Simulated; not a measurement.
Computed results, one entry a study.

**A hypothetical structure for Mn4VBi**

The structure is tetragonal, space group P4mm (No. 99). Conventional cell: a = 3.724 Å, b = 3.724 Å, c = 7.061 Å, α = 90.00°, β = 90.00°, γ = 90.00°. Bi has 9 Mn at 2.80 to 2.84 Å nearest. Nearest to Mn lie 4 V at 2.68 Å and 4 Mn at 2.81 Å and 1 Bi at 2.84 Å. Nearest to Mn lie 1 V at 2.37 Å and 4 Bi at 2.80 Å. Nearest to Mn lie 2 V at 2.47 Å and 6 Mn at 2.63 to 2.81 Å and 2 Bi at 2.82 Å. V has 9 Mn at 2.37 to 2.68 Å nearest. Farther neighbours are not listed.

```xyz
6
Lattice="3.7242 0.0000 0.0000 0.0000 3.7242 0.0000 0.0000 0.0000 7.0608" Properties=species:S:1:pos:R:3 pbc="T T T"
Bi    0.0000    0.0000    5.1971
Mn    0.0000    0.0000    2.3557
Mn    1.8621    1.8621    4.2421
Mn    0.0000    1.8621    0.2559
Mn    1.8621    0.0000    0.2559
V     1.8621    1.8621    1.8721
```

```yaml
method: DFT, PBE, plane-wave PAW, files of the set soft_1, scalar-relativistic, ferromagnetic start, cell and ions relaxed at zero pressure; PAW set soft_1
program: unnamed code
settings: cutoff 420 eV, 7×7×4 k-mesh, Fermi-Dirac occupations, smearing width 0.05 eV, collinear spin, PAW set soft 1, starting moments 0 4 4 4 4 2 μB
cost: 1 run, 3.8 min in all on 4 threads of Arm Neoverse V1, shared host (the runs of this entry)
notes: The run is spin-polarised, with a total moment of 9.95 μB a cell (absolute 13.88). The program’s warnings: seeded moment not kept. Spin-orbit coupling is left out, which can matter for elements this heavy.
space_group_relaxed: P4mm
conventional_cell: a = 3.724, b = 3.724, c = 7.061 Å; α = 90.0°, β = 90.0°, γ = 90.0°
volume_per_atom: 16.32 Å³ (guess 15.40)
total_moment: 9.95 μB in the cell of 6 atoms
```

Mn4VBi relaxes to P4mm with a = 3.724, b = 3.724 and c = 7.061 Å. The guessed volume was 6 % too small.

[Logs are printed without paths, hosts, clocks, repeated set-up lines and the standing remarks that a program may print on its own settings, such as how far it seeks lower states.]

[Hosts, paths, dates, database ids (printed as entryN), source tags and the programs' standing remarks are cut or masked in the printed files.]
